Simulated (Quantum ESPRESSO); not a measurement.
# Simulated XPS, UPS and emission spectra of Tl, part 2 of 16

What would valence photoemission of Tl look like, and what sets its shape?

Quantum ESPRESSO 7.5; DFT, PBE, plane waves, ultrasoft GBRV pseudopotentials, scalar-relativistic (the session's first sound run).

So far. Step 2 (The base run: self-consistent run): The run ends at a pressure of -0.37 GPa.

**3. The base run: levels for the DOS**

The levels for the density of states are solved on the fixed potential, without another SCF cycle.

nscf.in reads:

```
&control
  calculation = 'nscf'
  prefix = 'pes'
  outdir = './tmp'
  pseudo_dir = './pp'
  verbosity = 'high'
/
&system
  ibrav = 0
  nat = 4
  ntyp = 1
  ecutwfc = 40.0
  ecutrho = 200.0
  occupations = 'smearing'
  nbnd = 38
  smearing = 'fd'
  degauss = 0.00367
/
&electrons
  conv_thr = 2.4e-08
  mixing_beta = 0.5
  electron_maxstep = 120
  diago_full_acc = .true.
/
ATOMIC_SPECIES
Tl 204.3800 tl_pbe_v1.2.uspp.F.UPF
CELL_PARAMETERS angstrom
 3.508637578 0.000000000 0.000000000
 -1.754318789 3.038569275 0.000000000
 0.000000000 0.000000000 11.265604630
ATOMIC_POSITIONS crystal
Tl 0.666666667 0.333333333 0.750000000
Tl 0.000000000 0.000000000 0.500000000
Tl 0.333333333 0.666666667 0.250000000
Tl 0.000000000 0.000000000 0.000000000
K_POINTS automatic
18 18 6 0 0 0
```

Command:

```console
OMP_NUM_THREADS=1 mpirun -n 4 pw.x -nk 4 -in nscf.in > nscf.out
```

The program printed:

```text
[banner, memory and clock lines left out]
Program PWSCF v.7.5 starts

          URL

     Atomic positions and unit cell read from directory:
     ./tmp/pes.save/

     Message from routine setup:
     using ibrav=0 with symmetry is DISCOURAGED, use correct ibrav instead

     G-vector sticks info

     bravais-lattice index     =            0
     lattice parameter (alat)  =       6.6304  a.u.
     unit-cell volume          =     810.5107 (a.u.)^3
     number of atoms/cell      =            4
     number of atomic types    =            1
     number of electrons       =        52.00
     number of Kohn-Sham states=           38
     kinetic-energy cutoff     =      40.0000  Ry
     charge density cutoff     =     200.0000  Ry
     Exchange-correlation= SLA  PW   PBE  PBE
                           (   1   4   3   4   0   0   0)

     celldm(1)=   6.630364  celldm(2)=   0.000000  celldm(3)=   0.000000
     celldm(4)=   0.000000  celldm(5)=   0.000000  celldm(6)=   0.000000

     crystal axes: (cart. coord. in units of alat)
               a(1) = (   1.000000   0.000000   0.000000 )
               a(2) = (  -0.500000   0.866025   0.000000 )
               a(3) = (   0.000000   0.000000   3.210820 )

     reciprocal axes: (cart. coord. in units 2 pi/alat)
               b(1) = (  1.000000  0.577350 -0.000000 )
               b(2) = (  0.000000  1.154701  0.000000 )
               b(3) = (  0.000000 -0.000000  0.311447 )

     PseudoPot. # 1 for Tl read from file:
     ./pp/tl_pbe_v1.2.uspp.F.UPF
     Pseudo is Ultrasoft + core correction, Zval = 13.0
     Generated by new atomic code, or converted to UPF format
     Using radial grid of  899 points,  6 beta functions with:
                l(1) =   0
                l(2) =   0
                l(3) =   1
                l(4) =   1
                l(5) =   2
                l(6) =   2
     Q(r) pseudized with  6 coefficients,  rinner =    1.100   1.100   1.100
                                                       1.100   1.100

     atomic species   valence    mass     pseudopotential
     Tl               13.00   204.38000     Tl( 1.00)

     24 Sym. Ops., with inversion, found (12 have fractional translation)

                                    s                        frac. trans.

      isym =  1     identity

 cryst.   s( 1) = (     1          0          0      )
                  (     0          1          0      )
                  (     0          0          1      )

 cart.    s( 1) = (  1.0000000 -0.0000000  0.0000000 )
                  (  0.0000000  1.0000000  0.0000000 )
                  (  0.0000000  0.0000000  1.0000000 )

      isym =  2     180 deg rotation - cart. axis [0,0,1]

 cryst.   s( 2) = (    -1          0          0      )    f =(  0.0000000 )
                  (     0         -1          0      )       (  0.0000000 )
                  (     0          0          1      )       (  0.5000000 )

 cart.    s( 2) = ( -1.0000000  0.0000000  0.0000000 )    f =(  0.0000000 )
                  (  0.0000000 -1.0000000  0.0000000 )       (  0.0000000 )
                  (  0.0000000  0.0000000  1.0000000 )       (  1.6054101 )

      isym =  3     180 deg rotation - cart. axis [0,1,0]

 cryst.   s( 3) = (    -1          0          0      )    f =( -0.0000000 )
                  (     1          1          0      )       (  0.0000000 )
                  (     0          0         -1      )       (  0.5000000 )

 cart.    s( 3) = ( -1.0000000  0.0000000  0.0000000 )    f =( -0.0000000 )
                  (  0.0000000  1.0000000  0.0000000 )       (  0.0000000 )
                  (  0.0000000  0.0000000 -1.0000000 )       (  1.6054101 )

      isym =  4     180 deg rotation - cart. axis [1,0,0]

 cryst.   s( 4) = (     1          0          0      )
                  (    -1         -1          0      )
                  (     0          0         -1      )

 cart.    s( 4) = (  1.0000000 -0.0000000  0.0000000 )
                  (  0.0000000 -1.0000000  0.0000000 )
                  (  0.0000000  0.0000000 -1.0000000 )

      isym =  5      60 deg rotation - cryst. axis [0,0,1]

 cryst.   s( 5) = (     1          1          0      )    f =( -0.0000000 )
                  (    -1          0          0      )       ( -0.0000000 )
                  (     0          0          1      )       (  0.5000000 )

 cart.    s( 5) = (  0.5000000 -0.8660254  0.0000000 )    f =( -0.0000000 )
                  (  0.8660254  0.5000000  0.0000000 )       ( -0.0000000 )
                  (  0.0000000  0.0000000  1.0000000 )       (  1.6054101 )

      isym =  6      60 deg rotation - cryst. axis [0,0,-1]

 cryst.   s( 6) = (     0         -1          0      )    f =(  0.0000000 )
                  (     1          1          0      )       (  0.0000000 )
                  (     0          0          1      )       (  0.5000000 )

 cart.    s( 6) = (  0.5000000  0.8660254  0.0000000 )    f =( -0.0000000 )
                  ( -0.8660254  0.5000000  0.0000000 )       (  0.0000000 )
                  (  0.0000000  0.0000000  1.0000000 )       (  1.6054101 )

      isym =  7     120 deg rotation - cryst. axis [0,0,1]

 cryst.   s( 7) = (     0          1          0      )
                  (    -1         -1          0      )
                  (     0          0          1      )

 cart.    s( 7) = ( -0.5000000 -0.8660254  0.0000000 )
                  (  0.8660254 -0.5000000  0.0000000 )
                  (  0.0000000  0.0000000  1.0000000 )

      isym =  8     120 deg rotation - cryst. axis [0,0,-1]

 cryst.   s( 8) = (    -1         -1          0      )
                  (     1          0          0      )
                  (     0          0          1      )

 cart.    s( 8) = ( -0.5000000  0.8660254  0.0000000 )
                  ( -0.8660254 -0.5000000  0.0000000 )
                  (  0.0000000  0.0000000  1.0000000 )

      isym =  9     180 deg rotation - cryst. axis [1,-1,0]

 cryst.   s( 9) = (     0         -1          0      )    f =(  0.0000000 )
[...]
cart.    s( 9) = (  0.5000000 -0.8660254  0.0000000 )    f =(  0.0000000 )
[...]
isym = 10     180 deg rotation - cryst. axis [2,1,0]

 cryst.   s(10) = (     1          1          0      )    f =(  0.0000000 )
[...]
cart.    s(10) = (  0.5000000  0.8660254  0.0000000 )    f =( -0.0000000 )
[...]
isym = 11     180 deg rotation - cryst. axis [0,1,0]

 cryst.   s(11) = (    -1         -1          0      )
[...]
cart.    s(11) = ( -0.5000000 -0.8660254  0.0000000 )
[...]
isym = 12     180 deg rotation - cryst. axis [1,1,0]

[...]
1.0000   0.0000   0.0000   0.0000   0.0000   0.0000   0.0000   0.0000
     0.0000   0.0000   0.0000   0.0000   0.0000   0.0000

          k = 0.0000 0.0000 0.0519 (  3469 PWs)   bands (ev):

    -1.6629  -1.5833  -1.5301  -1.5097  -1.5097  -1.4890  -1.4890  -1.4861
    -1.4501  -1.4501  -1.4362  -1.4362  -1.3072  -1.3072  -1.2208  -1.2208
    -1.1465  -1.1465  -1.0492  -1.0492   0.3581   1.2556   2.1686   4.5863
     7.7386  11.8973  14.5166  17.7706  17.7706  18.4194  18.4194  18.9336
    18.9336  19.6988  19.6988  19.7518  20.2919  20.4907

     occupation numbers
     1.0000   1.0000   1.0000   1.0000   1.0000   1.0000   1.0000   1.0000
     1.0000   1.0000   1.0000   1.0000   1.0000   1.0000   1.0000   1.0000
     1.0000   1.0000   1.0000   1.0000   1.0000   1.0000   1.0000   1.0000
     1.0000   0.0000   0.0000   0.0000   0.0000   0.0000   0.0000   0.0000
     0.0000   0.0000   0.0000   0.0000   0.0000   0.0000

          k = 0.0000 0.0000 0.1038 (  3493 PWs)   bands (ev):

[...]
19.1860  19.1860  19.5859  19.5859  20.3195  20.4258

     occupation numbers
[...]
0.0000   0.0000   0.0000   0.0000   0.0000   0.0000

          k = 0.0000 0.0000-0.1557 (  3486 PWs)   bands (ev):

[...]
19.4097  19.4097  19.4097  19.4097  20.3642  20.3642

     occupation numbers
[...]
0.0000   0.0000   0.0000   0.0000   0.0000   0.0000

          k = 0.0000 0.0642 0.0000 (  3509 PWs)   bands (ev):

[...]
18.5155  19.2302  19.9001  20.0013  20.1353  20.7434

     occupation numbers
[...]
0.0000   0.0000   0.0000   0.0000   0.0000   0.0000

          k = 0.0000 0.0642 0.0519 (  3493 PWs)   bands (ev):

[...]
18.8242  19.1439  19.7540  19.8436  20.1680  20.5291

     occupation numbers
[...]
0.0000   0.0000   0.0000   0.0000   0.0000   0.0000

          k = 0.0000 0.0642 0.1038 (  3482 PWs)   bands (ev):

[...]
18.6384  19.1430  19.1916  19.6824  20.2281  20.4934

     occupation numbers
[...]
0.0000   0.0000   0.0000   0.0000   0.0000   0.0000

          k = 0.0000 0.0642-0.1557 (  3474 PWs)   bands (ev):

[...]
18.9161  18.9161  19.4390  19.4390  20.3705  20.3705

     occupation numbers
[...]
0.0000   0.0000   0.0000   0.0000   0.0000   0.0000

          k = 0.0000 0.1283 0.0000 (  3507 PWs)   bands (ev):

[...]
occupation numbers
[...]
k = 0.0000 0.1283 0.0519 (  3493 PWs)   bands (ev):

[...]
occupation numbers
[...]
k = 0.0000 0.1283 0.1038 (  3481 PWs)   bands (ev):

[...]
occupation numbers
[...]
k = 0.0000 0.1283-0.1557 (  3476 PWs)   bands (ev):

[...]
occupation numbers
[...]
k = 0.0000 0.1925 0.0000 (  3481 PWs)   bands (ev):

[...]
occupation numbers
[...]
k = 0.0000 0.1925 0.0519 (  3480 PWs)   bands (ev):

[...]
occupation numbers
[...]
k = 0.0000 0.1925 0.1038 (  3474 PWs)   bands (ev):

[...]
occupation numbers
[...]
k = 0.0000 0.1925-0.1557 (  3470 PWs)   bands (ev):

[...]
occupation numbers
[...]
k = 0.0000 0.2566 0.0000 (  3470 PWs)   bands (ev):

[...]
k = 0.0000 0.2566 0.0519 (  3466 PWs)   bands (ev):

[...]
k = 0.0000 0.2566 0.1038 (  3462 PWs)   bands (ev):

[...]
k = 0.0000 0.2566-0.1557 (  3458 PWs)   bands (ev):

[...]
k = 0.0000 0.3208 0.0000 (  3454 PWs)   bands (ev):

[...]
k = 0.0000 0.3208-0.1557 (  3460 PWs)   bands (ev):

[...]
k = 0.0000 0.3849-0.1557 (  3450 PWs)   bands (ev):

[...]
k = 0.0000 0.4491-0.1557 (  3450 PWs)   bands (ev):

[...]
k = 0.0000 0.5132-0.1557 (  3460 PWs)   bands (ev):

[...]
k = 0.0000-0.5774 0.0000 (  3470 PWs)   bands (ev):

[...]
k = 0.0000-0.5774 0.0519 (  3458 PWs)   bands (ev):

[...]
k = 0.0000-0.5774 0.1038 (  3462 PWs)   bands (ev):

[...]
k = 0.0000-0.5774-0.1557 (  3456 PWs)   bands (ev):

[...]
k = 0.0556 0.0962-0.1557 (  3474 PWs)   bands (ev):

[...]
k = 0.0556 0.1604-0.1557 (  3476 PWs)   bands (ev):

[...]
k = 0.0556 0.2245-0.1557 (  3466 PWs)   bands (ev):

[...]
k = 0.0556 0.2887-0.1557 (  3454 PWs)   bands (ev):

[...]
k = 0.0556 0.3528-0.1557 (  3452 PWs)   bands (ev):

[...]
k = 0.0556 0.4170-0.1557 (  3460 PWs)   bands (ev):

[...]
k = 0.0556 0.4811-0.1557 (  3460 PWs)   bands (ev):

[...]
k = 0.0556 0.5453-0.1557 (  3460 PWs)   bands (ev):

[...]
k = 0.1111 0.1925-0.1557 (  3472 PWs)   bands (ev):

[...]
k = 0.1111 0.2566-0.1557 (  3454 PWs)   bands (ev):

[...]
k = 0.1111 0.3208-0.1557 (  3456 PWs)   bands (ev):

[...]
k = 0.1111 0.3849 0.0519 (  3463 PWs)   bands (ev):

[...]
k = 0.1111 0.3849 0.1038 (  3459 PWs)   bands (ev):

[...]
k = 0.1111 0.3849-0.1557 (  3460 PWs)   bands (ev):

[...]
occupation numbers
[...]
k = 0.1111 0.4491 0.0000 (  3452 PWs)   bands (ev):

[...]
occupation numbers
[...]
k = 0.1111 0.4491 0.0519 (  3459 PWs)   bands (ev):

[...]
occupation numbers
[...]
k = 0.1111 0.4491 0.1038 (  3460 PWs)   bands (ev):

[...]
occupation numbers
[...]
k = 0.1111 0.4491-0.1557 (  3464 PWs)   bands (ev):

[...]
15.3154  15.3154  16.8401  16.8401  19.7114  19.7114

     occupation numbers
[...]
0.0000   0.0000   0.0000   0.0000   0.0000   0.0000

          k = 0.1111 0.5132 0.0000 (  3443 PWs)   bands (ev):

[...]
14.3746  16.4330  16.5734  16.5859  18.9769  19.4474

     occupation numbers
[...]
0.0000   0.0000   0.0000   0.0000   0.0000   0.0000

          k = 0.1111 0.5132 0.0519 (  3463 PWs)   bands (ev):

[...]
14.5851  15.8485  16.2812  16.9422  19.1443  19.4085

     occupation numbers
[...]
0.0000   0.0000   0.0000   0.0000   0.0000   0.0000

          k = 0.1111 0.5132 0.1038 (  3460 PWs)   bands (ev):

[...]
-1.4526  -1.3738  -1.2290  -1.1940  -1.1349  -1.1282  -1.1089  -1.0929
    -1.0646  -1.0529  -1.0280  -1.0018   4.1323   4.5006   5.5617   5.9497
     8.1758   8.7594   9.3379  10.2532  12.3231  12.8903  13.2541  14.0807
    14.6109  15.4690  15.8842  16.7371  19.3748  19.6492

     occupation numbers
     1.0000   1.0000   1.0000   1.0000   1.0000   1.0000   1.0000   1.0000
     1.0000   1.0000   1.0000   1.0000   1.0000   1.0000   1.0000   1.0000
     1.0000   1.0000   1.0000   1.0000   1.0000   1.0000   1.0000   1.0000
     1.0000   1.0000   1.0000   0.0095   0.0000   0.0000   0.0000   0.0000
     0.0000   0.0000   0.0000   0.0000   0.0000   0.0000

          k = 0.1111 0.5132-0.1557 (  3454 PWs)   bands (ev):

    -1.7063  -1.7063  -1.6297  -1.6297  -1.5729  -1.5729  -1.4898  -1.4898
    -1.4212  -1.4212  -1.1764  -1.1764
```

It took 87 s on 4 MPI ranks of Arm Neoverse V2, shared host.

This step gave:

* Fermi energy: 10.02 eV

(Part 2 of 16 ends here.)

[Logs are printed without paths, hosts, clocks, repeated set-up lines and the standing remarks that a program may print on its own settings, such as how far it seeks lower states.]

[Hosts, paths, dates, database ids (printed as entryN), source tags and the programs' standing remarks are cut or masked in the printed files.]

[Maps of the electrostatic potential energy from the unnamed code leave out the sawtooth potential of an applied field or a dipole correction, so their vacuum need not be flat; work functions include it.]

[Peak lists hold at most the 14 tallest peaks of each spectrum; further lines can be left out.]
